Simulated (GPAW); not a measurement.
# STM contrast on 1T-ZnBrI monolayer

Aim: Tersoff-Hamann images of 1T-ZnBrI monolayer at several biases.

Program: GPAW 26.7.0. Level of theory: GPAW, PAW setups; layer in a repeated cell with vacuum, relaxation of atoms and in-plane cell, in the first sound run; inputs show where later runs differ. Results are calculated unless marked as measured.

Report form: the programs' logs are mostly left out.

## 1. Set-up

The cell holds 3 atoms: 1 I, 1 Zn and 1 Br. Cell: a = 3.707 Å, b = 3.707 Å, c = 20.459 Å, α = 90.0°, β = 90.0°, γ = 120.0°. Vacuum lies along c.

As a file:

```cif
data_structure
_symmetry_space_group_name_H-M 'P 1'
_symmetry_Int_Tables_number 1
_cell_length_a 3.7073
_cell_length_b 3.7073
_cell_length_c 20.4591
_cell_angle_alpha 90.000
_cell_angle_beta 90.000
_cell_angle_gamma 120.000
_cell_volume 243.52
loop_
_atom_site_label
_atom_site_type_symbol
_atom_site_fract_x
_atom_site_fract_y
_atom_site_fract_z
_atom_site_occupancy
I1 I 0.66667 0.33333 0.43990 1
Zn2 Zn 0.00000 0.00000 0.50934 1
Br3 Br 0.33333 0.66667 0.56010 1
```

## 2. Relaxation

Forces are removed first; all later runs use this geometry.

Input file run.py:

```python
import json
import numpy as np
from ase import Atoms
from ase.filters import FrechetCellFilter
from ase.optimize import BFGS
from gpaw import GPAW, PW

slab = Atoms(
    ['I', 'Zn', 'Br'],
    positions=[
        [1.85365, 1.07020, 9.00000],
        [0.00000, 0.00000, 10.42071],
        [-0.00000, 2.14041, 11.45912]],
    cell=[[3.7073, 0.0, 0.0], [-1.85365, 3.21061, 0.0], [0.0, 0.0, 20.4591]],
    pbc=[True, True, True])

slab.calc = GPAW(mode=PW(600), xc='PBE', kpts={'size': (9, 9, 1), 'gamma': True},
                 occupations={'name': 'fermi-dirac', 'width': 0.05}, nbands='160%',
                 convergence={'density': 1e-05}, maxiter=200,
                 symmetry={'tolerance': 1e-3}, txt='slab.txt')
result = {}
# The in-plane cell is free; stress needs a cell that repeats along all three vectors
path = []
opt = BFGS(FrechetCellFilter(slab, mask=[1, 1, 0, 0, 0, 1]), maxstep=0.2)
opt.attach(lambda: path.append((slab.get_potential_energy(), slab.positions.tolist(), slab.get_forces().tolist())))
result['relaxed'] = bool(opt.run(fmax=0.02, steps=45))
result['path'] = path
result['cell'] = slab.cell.tolist()
print('in-plane lattice', slab.cell.cellpar().round(4)[[0, 1, 5]])
energy = slab.get_potential_energy()
fermi = slab.calc.get_fermi_level()
v = slab.calc.get_electrostatic_potential().mean((0, 1)) - fermi
n = slab.calc.get_pseudo_density().mean((0, 1))
L = slab.cell[2, 2]
z = np.arange(len(v)) * L / len(v)
low, high = slab.positions[:, 2].min(), slab.positions[:, 2].max()
below, above = np.interp([low - 6.8, high + 6.8], z, v)
slopes = [np.interp(x, z, np.gradient(v, z)) for x in (low - 6.8, high + 6.8)]
eps = np.array([[slab.calc.get_eigenvalues(k, s) for k in range(len(slab.calc.get_ibz_k_points()))]
                for s in range(slab.calc.get_number_of_spins())]) - fermi
top, bottom = eps[eps < 0].max(), eps[eps > 0].min()
dipole = slab.get_dipole_moment()[2]
print(f'energy {energy:.4f} eV, Fermi level {fermi:.4f} eV, dipole {dipole:.5f} e A')
print(f'potential 6.8 A off the faces, from the Fermi level: lower {below:.4f} eV, upper {above:.4f} eV')
print(f'slope of the potential there: lower {slopes[0]:.5f}, upper {slopes[1]:.5f} eV/A')
print(f'nearest levels on the mesh: {top:.4f} and {bottom:.4f} eV')
print('magnetic moment', round(slab.get_magnetic_moment(), 3))
result.update(energy=energy, fermi=fermi, dipole=dipole, below=below, above=above, slopes=slopes, edges=[top, bottom],
              z=z.tolist(), v=v.tolist(), n=n.tolist(), positions=slab.positions.tolist(),
              forces=slab.get_forces(apply_constraint=False).tolist(), moments=slab.get_magnetic_moments().tolist())
json.dump(result, open('result.json', 'w'))
```

On the command line:

```
$ OMP_NUM_THREADS=1 OPENBLAS_NUM_THREADS=1 python run.py
```

Run time: 8.7 min. Hardware: 1 thread of Arm Neoverse V2, shared host; peak memory 0.45 GiB.

Numbers from this step:

```
dipole along the normal                    : -0.03739 e·Å
levels nearest the Fermi level on the mesh : -1.207, 1.057 eV from the Fermi level
```

Electrostatic potential energy of an electron (without an applied field's), less the Fermi level, planar mean against z:

| z (Å) | electrostatic potential energy of an electron (without an applied field's), less the Fermi level, planar mean (eV) |
| --- | --- |
| 0.0 | 4.94 |
| 0.5 | 4.92 |
| 1.0 | 4.91 |
| 1.5 | 4.90 |
| 2.0 | 4.89 |
| 2.5 | 4.87 |
| 3.0 | 4.86 |
| 3.5 | 4.85 |
| 4.0 | 4.84 |
| 4.5 | 4.82 |
| 5.0 | 4.81 |
| 5.5 | 4.80 |
| 6.0 | 4.77 |
| 6.5 | 4.69 |
| 7.0 | 4.39 |
| 7.5 | 3.13 |
| 8.0 | -1.96 |
| 8.5 | -14.0 |
| 9.0 | -12.6 |
| 9.5 | -3.13 |
| 10.0 | -4.11 |
| 10.5 | -6.00 |
| 11.0 | -2.82 |
| 11.5 | -8.13 |
| 12.0 | -9.14 |
| 12.5 | 0.565 |
| 13.0 | 4.15 |
| 13.5 | 4.90 |
| 14.0 | 5.05 |
| 14.5 | 5.07 |
| 15.0 | 5.07 |
| 15.5 | 5.06 |
| 16.0 | 5.04 |
| 16.5 | 5.03 |
| 17.0 | 5.02 |
| 17.5 | 5.01 |
| 18.0 | 4.99 |
| 18.5 | 4.98 |
| 19.0 | 4.97 |
| 19.5 | 4.96 |
| 20.0 | 4.95 |

The pseudo valence density, planar mean by z:

z (Å), pseudo valence density, planar mean (e/Å³) and a bar:
```
      5.0       0.00 
      5.5       0.00 
      6.0       0.00 
      6.5       0.00 
      7.0       0.02 #
      7.5       0.08 ##
      8.0       0.23 #######
      8.5       0.20 ######
      9.0       0.26 ########
      9.5       0.29 #########
     10.0       0.56 #################
     10.5       0.97 ##############################
     11.0       0.33 ##########
     11.5       0.33 ##########
     12.0       0.29 #########
     12.5       0.20 ######
     13.0       0.05 ##
     13.5       0.01 
     14.0       0.00 
     14.5       0.00 
     15.0       0.00
```

The relaxation lowered the energy of the cell by 1.77 eV (energies extrapolated to zero smearing; the optimiser's log prints free energies). The largest force left on a free atom is 0.0092 eV/Å.

## 3. The slab's potential

The work function is the vacuum plateau of the electrostatic potential less the Fermi level; a dipole layer lets the two faces have plateaus of their own.

This step: GPAW, PAW setups; slab in vacuum (GPAW 26.7.0).

The cell differs from the one that the last finished run ended in (c 20.459 → 21.095 Å).

Input file run.py:

```python
import json
import numpy as np
from ase import Atoms
from ase.dft.stm import STM
from gpaw import GPAW, PW

slab = Atoms(
    ['I', 'Zn', 'Br'],
    positions=[
        [1.98229, 1.14447, 9.00000],
        [-0.00000, -0.00000, 10.65770],
        [-0.00000, 2.28896, 12.09522]],
    cell=[[3.96459, -0.0, 0.0], [-1.98229, 3.43343, 0.0], [0.0, 0.0, 21.0952]],
    pbc=[True, True, False])

slab.calc = GPAW(mode=PW(400), xc='PBE', kpts={'size': (9, 9, 1), 'gamma': True},
                 occupations={'name': 'fermi-dirac', 'width': 0.05}, nbands='160%',
                 convergence={'density': 1e-05}, maxiter=200,
                 poissonsolver={'dipolelayer': 'xy'},
                 symmetry={'tolerance': 1e-3}, txt='slab.txt')
result = {}
energy = slab.get_potential_energy()
fermi = slab.calc.get_fermi_level()
v = slab.calc.get_electrostatic_potential().mean((0, 1)) - fermi
n = slab.calc.get_pseudo_density().mean((0, 1))
L = slab.cell[2, 2]
z = np.arange(len(v)) * L / len(v)
low, high = slab.positions[:, 2].min(), slab.positions[:, 2].max()
below, above = np.interp([low - 6.8, high + 6.8], z, v)
slopes = [np.interp(x, z, np.gradient(v, z)) for x in (low - 6.8, high + 6.8)]
eps = np.array([[slab.calc.get_eigenvalues(k, s) for k in range(len(slab.calc.get_ibz_k_points()))]
                for s in range(slab.calc.get_number_of_spins())]) - fermi
top, bottom = eps[eps < 0].max(), eps[eps > 0].min()
dipole = slab.get_dipole_moment()[2]
print(f'energy {energy:.4f} eV, Fermi level {fermi:.4f} eV, dipole {dipole:.5f} e A')
print(f'potential 6.8 A off the faces, from the Fermi level: lower {below:.4f} eV, upper {above:.4f} eV')
print(f'slope of the potential there: lower {slopes[0]:.5f}, upper {slopes[1]:.5f} eV/A')
print(f'nearest levels on the mesh: {top:.4f} and {bottom:.4f} eV')
print('magnetic moment', round(slab.get_magnetic_moment(), 3))
result.update(energy=energy, fermi=fermi, dipole=dipole, below=below, above=above, slopes=slopes, edges=[top, bottom],
              z=z.tolist(), v=v.tolist(), n=n.tolist(), positions=slab.positions.tolist(),
              forces=slab.get_forces(apply_constraint=False).tolist(), moments=slab.get_magnetic_moments().tolist())

# Images need the states of the whole zone, up to time reversal
slab.calc = slab.calc.fixed_density(symmetry={'point_group': False}, txt='states.txt', nbands='280%',
                                    convergence={'bands': 'CBM+2.3'})
stm = STM(slab)
result['stm'] = []
for bias in [-1.5, 2.0]:
    height = high + 4.0
    current = stm.get_averaged_current(bias, height)
    x, y, h = stm.scan(bias, current)
    i, f = divmod(height / L * stm.ldos.shape[2], 1)
    I = abs((1 - f) * stm.ldos[:, :, int(i)] + f * stm.ldos[:, :, int(i) + 1])
    print(f'bias {bias} V: mean current at 4.0 A {current:.4e}, corrugation {np.ptp(h):.4f} A')
    result['stm'].append(dict(bias=bias, current=current, h=(h - high).tolist(), I=I.tolist()))
json.dump(result, open('result.json', 'w'))
```

Run time: 87 s. Hardware: 1 thread; peak memory 0.43 GiB.

Numbers from this step:

```yaml
dipole_along_the_normal: -0.02829 e·Å
levels_nearest_the_fermi_level_on_the_mesh: -1.205, 1.059 eV from the Fermi level
upper_work_function: 5.134 eV
lower_work_function: 4.755 eV
corrugation_2: 0.06739 Å
upper_ionisation_energy: 6.338 eV
```

The electrostatic potential energy of an electron (without an applied field's), less the Fermi level, planar mean by z:

| z (Å) | electrostatic potential energy of an electron (without an applied field's), less the Fermi level, planar mean (eV) |
| --- | --- |
| 0 | 4.94 |
| 1 | 4.76 |
| 2 | 4.76 |
| 3 | 4.75 |
| 4 | 4.75 |
| 5 | 4.75 |
| 6 | 4.75 |
| 7 | 4.60 |
| 8 | 1.73 |
| 9 | -16.4 |
| 10 | -2.41 |
| 11 | -4.42 |
| 12 | -10.9 |
| 13 | 2.72 |
| 14 | 5.03 |
| 15 | 5.13 |
| 16 | 5.13 |
| 17 | 5.13 |
| 18 | 5.13 |
| 19 | 5.13 |
| 20 | 5.13 |

The pseudo valence density, planar mean by z:

| z (Å) | pseudo valence density, planar mean (e/Å³) |
| --- | --- |
| 5 | 2.0e-5 |
| 6 | 4.0e-4 |
| 7 | 0.00803 |
| 8 | 0.130 |
| 9 | 0.150 |
| 10 | 0.298 |
| 11 | 0.610 |
| 12 | 0.297 |
| 13 | 0.127 |
| 14 | 0.00562 |
| 15 | 2.6e-4 |
| 16 | 1.2e-5 |

Tip height over the top atom over a1 and a2. Sample bias 2 V, constant current at the mean current 4.0 Å over the top atom.

Ten even steps from '_' (3.952 Å) to '@' (4.020 Å):
```
____..--==**##%%%%@@@@%%%%##**==--..____
....--==++##%%%%@@@@@@%%%%##++==--....__
::--==++##%%%%@@@@@@@@%%%%##++==--::....
--==++####%%@@@@@@@@@@%%####++==----::--
++**##%%%%@@@@@@@@@@@@%%%%##**++==----==
**##%%%%@@@@@@@@@@@@@@%%%%##**++++++++++
##%%%%@@@@@@@@@@@@@@@@%%%%####********##
%%%%@@@@@@@@@@@@@@@@@@%%%%######**######
%%@@@@@@@@@@@@@@@@@@@@%%%%%%########%%%%
%%@@@@@@@@@@@@@@@@@@%%%%%%%%%%%%%%%%%%%%
%%%%%%%%%%%%%%%%%%%%%%%%%%%%%%%%%%%%%%%%
%%%%%%%%##%%%%%%%%%%%%%%%%%%%%%%%%%%%%%%
##################%%%%%%%%%%%%%%%%%%%%##
****++++++****######%%%%%%%%%%%%%%######
++========++++**####%%%%%%%%%%%%####**++
----------==++****##%%%%%%%%%%##****++==
::....::----++**####%%%%%%%%####**++----
..__....::--++**##%%%%%%%%%%##**++--::..
______..--==++####%%%%%%%%####++==--..__
____..::--++**##%%%%%%%%%%##**++--::..__
```
Columns: a1 from 0 to 0.95; rows upwards: a2 from 0 to 0.95.

Local density of states summed over the bias window over a1 and a2. Sample bias 2 V, constant height 4.0 Å over the top atom.

Ten even steps from '0' (6.79 × 1e-6 arbitrary) to '9' (7.82 × 1e-6 arbitrary):
```
00124567888876542100
01235678999876532100
12356789999876532111
34567899999876543222
45678999999876543333
66789999999876654445
77899999999877665566
88999999999887766677
88999999998887777778
88999999988888777888
88888888888888888888
87777777888888888888
76666667778888888877
65555566777888887776
44334456677888877665
32223345677888776543
11112345678888765432
00012346778887764321
00012356788887653210
00013467888887643100
```
Columns: a1 from 0 to 0.95; rows upwards: a2 from 0 to 0.95.

The layer is gapped, so the Fermi level lies somewhere inside the gap, set by smearing and numerics, and these work functions are no property of the material; the band edges below the vacuum level are. The potential is flat to 4.5e-5 eV/Å where it is read, so the vacuum is wide enough. At -1.5 V the search found no usable constant-current contour near the set height, so the printed corrugation is no image; it is left out.

## 4. A changed run

One more run, with changed settings.

run.py: that of step 3 with these lines changed.

```diff
@@ -3,4 +3,3 @@
 from ase import Atoms
-from ase.dft.stm import STM
-from gpaw import GPAW, PW
+from gpaw import GPAW
 
@@ -15,5 +14,5 @@
 
-slab.calc = GPAW(mode=PW(400), xc='PBE', kpts={'size': (9, 9, 1), 'gamma': True},
+slab.calc = GPAW(mode='fd', h=0.4, xc='PBE', kpts={'size': (9, 9, 1), 'gamma': True},
                  occupations={'name': 'fermi-dirac', 'width': 0.05}, nbands='160%',
-                 convergence={'density': 1e-05}, maxiter=200,
+                 convergence={'density': 1e-05}, maxiter=50,
                  poissonsolver={'dipolelayer': 'xy'},
@@ -42,16 +41,2 @@
               forces=slab.get_forces(apply_constraint=False).tolist(), moments=slab.get_magnetic_moments().tolist())
-
-# Images need the states of the whole zone, up to time reversal
-slab.calc = slab.calc.fixed_density(symmetry={'point_group': False}, txt='states.txt', nbands='280%',
-                                    convergence={'bands': 'CBM+2.3'})
-stm = STM(slab)
-result['stm'] = []
-for bias in [-1.5, 2.0]:
-    height = high + 4.0
-    current = stm.get_averaged_current(bias, height)
-    x, y, h = stm.scan(bias, current)
-    i, f = divmod(height / L * stm.ldos.shape[2], 1)
-    I = abs((1 - f) * stm.ldos[:, :, int(i)] + f * stm.ldos[:, :, int(i) + 1])
-    print(f'bias {bias} V: mean current at 4.0 A {current:.4e}, corrugation {np.ptp(h):.4f} A')
-    result['stm'].append(dict(bias=bias, current=current, h=(h - high).tolist(), I=I.tolist()))
 json.dump(result, open('result.json', 'w'))
```

Elapsed: 8.6 s, on 1 thread; peak memory 0.14 GiB.

The run finished. A setting was moved off its sound value on purpose, so it serves as a test and not as the result.

The fault put into the input: a grid far too coarse (mode = "fd" and h = 0.4).

Side by side:

| quantity | this run | sound run | difference |
| --- | --- | --- | --- |
| dipole along the normal (e·Å) | -0.026165 | -0.028288 | 0.00212 |
| upper work function (eV) | 5.1425 | 5.1337 | 0.00871 |
| lower work function (eV) | 4.7932 | 4.7550 | 0.0382 |
| upper ionisation energy (eV) | 6.3916 | 6.3383 | 0.0533 |

The two runs differ clearly in the dipole along the normal: -0.0262 e·Å against -0.0283 e·Å.

## 5. What came out

* work function, upper and lower face (Fermi level placed in the gap by the smearing): 5.134 and 4.755 eV
* ionisation energy from the upper face (highest filled level on the mesh): 6.34 eV
* electron affinity from the upper face (lowest empty Kohn-Sham level on the mesh): 4.07 eV
* dipole along the normal: -0.0283 e Å
* corrugation at 2 V: 0.0674 Å

What this shows: At 2 V the tip height varies by 0.067 Å over the cell. Negative sample bias images filled states, positive bias empty ones. The two faces differ by 0.38 eV, the step that the slab's dipole makes (e p/(ε0 A) gives 0.38 eV), so the dipole layer is needed. The levels nearest the Fermi level on the mesh lie 2.26 eV apart, so the slab is gapped there: the smearing puts the Fermi level inside the gap, and from either face the ionisation energy is the work function plus 1.2 eV. Both are Kohn-Sham levels on the mesh, and semilocal gaps are too small, so the affinity tends to come out too large and the ionisation energy too small. The images are of Tersoff-Hamann type: an s-wave tip, no tip-sample forces, heights closer than in a microscope. The starting lattice was a guess from atomic radii; the relaxation moved it by 7 %. With elements this heavy, spin-orbit coupling can move band edges by tenths of an eV. The relaxation of atoms and cell ran in a fully periodic cell without the dipole layer, so the atoms of this polar layer felt a small spurious field. Biases count from a Fermi level whose place in the gap is arbitrary, so only their reach past the band edges has a meaning. The layer's cell and atoms come from the relaxation; spin-orbit coupling and temperature are left out.

[Logs are printed without paths, hosts, clocks, repeated set-up lines and the standing remarks that a program may print on its own settings, such as how far it seeks lower states.]

[Hosts, paths, dates, database ids (printed as entryN), source tags and the programs' standing remarks are cut or masked in the printed files.]
